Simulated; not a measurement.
Computed results, one entry a study.

**A hypothetical structure for InPb3C**

Symmetry: Pm-3m, No. 221, cubic system. Conventional cell: a = 5.084 Å, b = 5.084 Å, c = 5.084 Å, α = 90.00°, β = 90.00°, γ = 90.00°. Nearest to Pb lie 2 C at 2.54 Å and 4 In at 3.59 Å and 8 Pb at 3.59 Å. In has 12 Pb at 3.59 Å nearest. Nearest to C lie 6 Pb at 2.54 Å. Farther neighbours are not listed.

```
Pb In C
1.0
     5.08352    0.00000    0.00000
     0.00000    5.08352    0.00000
     0.00000    0.00000    5.08352
Pb In C
3 1 1
Cartesian
  0.0000 2.5418 2.5418
  2.5418 0.0000 2.5418
  2.5418 2.5418 0.0000
  0.0000 0.0000 0.0000
  2.5418 2.5418 2.5418
```

```yaml
method: DFT, r2SCAN, plane-wave PAW, files of the set soft_1, scalar-relativistic, no spin, cell and ions relaxed at zero pressure; PAW set soft_1 (and 1 further level or step)
program: unnamed code
settings_of_one_run: cutoff 500 eV, 6×6×6 k-mesh, Fermi-Dirac occupations, smearing width 0.05 eV, PAW set soft 1
cost: 2 runs, 17 s in all on 4 threads of AMD EPYC 9B14 (Zen 4), shared host (the runs of this entry)
notes: Bands cross the Fermi level, so it is a metal or semimetal at this level. The electron count is odd, which forces that without spin polarisation or a larger cell. Spin-orbit coupling is left out, which can matter for elements this heavy.
space_group_relaxed: Pm-3m
conventional_cell: a = 5.084, b = 5.084, c = 5.084 Å; α = 90.0°, β = 90.0°, γ = 90.0°
volume_per_atom: 26.27 Å³ (guess 24.58)
```

InPb3C relaxes to Pm-3m with a = 5.084, b = 5.084 and c = 5.084 Å. The guessed volume was 6 % too small.

### Al2HgC2: relaxing a made-up structure

The structure is trigonal, space group P-3m1 (No. 164). Conventional cell: a = 3.451 Å, b = 3.451 Å, c = 6.568 Å, α = 90.00°, β = 90.00°, γ = 120.00°. Nearest to Hg lie 6 C at 2.85 Å and 6 Al at 3.05 Å. Nearest to Al lie 4 C at 2.01 to 2.22 Å and 3 Al at 2.79 Å and 3 Hg at 3.05 Å. Nearest to C lie 4 Al at 2.01 to 2.22 Å. Farther neighbours are not listed.

```yaml
method: DFT, PBE, plane-wave PAW, files of the set soft_1, scalar-relativistic, no spin, cell and ions relaxed at zero pressure; PAW set soft_1 (and 1 further level or step)
program: unnamed code
settings_of_one_run: cutoff 420 eV, 9×9×5 k-mesh, Fermi-Dirac occupations, smearing width 0.05 eV, PAW set soft 1
cost: 2 runs, 8.2 s in all on 4 threads of AMD EPYC 9B14 (Zen 4), shared host (the runs of this entry)
notes: Bands cross the Fermi level, so it is a metal or semimetal at this level. Spin-orbit coupling is left out, which can matter for elements this heavy.
space_group_relaxed: P-3m1
conventional_cell: a = 3.451, b = 3.451, c = 6.568 Å; α = 90.0°, β = 90.0°, γ = 120.0°
volume_per_atom: 13.55 Å³ (guess 11.80)
```

Al2HgC2 relaxes to P-3m1 with a = 3.451, b = 3.451 and c = 6.568 Å. The guessed volume was 13 % too small.

[Logs are printed without paths, hosts, clocks, repeated set-up lines and the standing remarks that a program may print on its own settings, such as how far it seeks lower states.]

[Hosts, paths, dates, database ids (printed as entryN), source tags and the programs' standing remarks are cut or masked in the printed files.]
